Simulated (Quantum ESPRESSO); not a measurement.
Computed results, one entry a study.

```
! title: Fixed-spin-moment curve of MnSb
! method: PBE; plane waves with GBRV 1.5 PBE potentials, no spin-orbit coupling (and 1 further level or step)
! program: Quantum ESPRESSO 7.5
! settings of one run: GBRV 1.5 PBE, potential files Mn: mn_pbe_v1.5.uspp.F.UPF, Sb: sb_pbe_v1.4.uspp.F.UPF, cutoff 544.23 eV, 8×8×8 k-mesh, 43 bands, fermi-dirac occupations, smearing width 0.05 eV, collinear spin, SCF threshold 8.00e-9, starting moments 3.5 3.5 0 0 μB
! cost: 13 runs, 12 min in all on 4 MPI ranks of AMD EPYC 7B13 (Zen 3), shared host (the runs of this entry)
! notes: The run is spin-polarised, with a total moment of 6.71 μB a cell (absolute 7.60). All runs start parallel; opposed orders may lie lower.
! moment of the free run: 6.71 μB a cell
! energy at zero total moment: 2020 meV a cell over the lowest
! ΔE/ΔM² from the lowest point to 7.41 and to 5.76 μB: 186 and 161 meV/μB²
CELL_PARAMETERS angstrom
4.12800 0.00000 0.00000
-2.06400 3.57495 0.00000
0.00000 0.00000 5.78900
ATOMIC_POSITIONS crystal
Mn 0.00000 0.00000 0.00000
Mn 0.00000 0.00000 0.50000
Sb 0.33333 0.66667 0.25000
Sb 0.66667 0.33333 0.75000
```

[Logs and program files are shortened in this print: banners, set-up blocks, solver, clock and traceback lines can be left out without a mark of their own.]

[Logs are printed without paths, hosts, clocks, repeated set-up lines and the standing remarks that a program may print on its own settings, such as how far it seeks lower states.]

[Hosts, paths, dates, database ids (printed as entryN), source tags and the programs' standing remarks are cut or masked in the printed files.]

[Where a cell is said to come from a database of computed structures, the database is the Materials Project.]
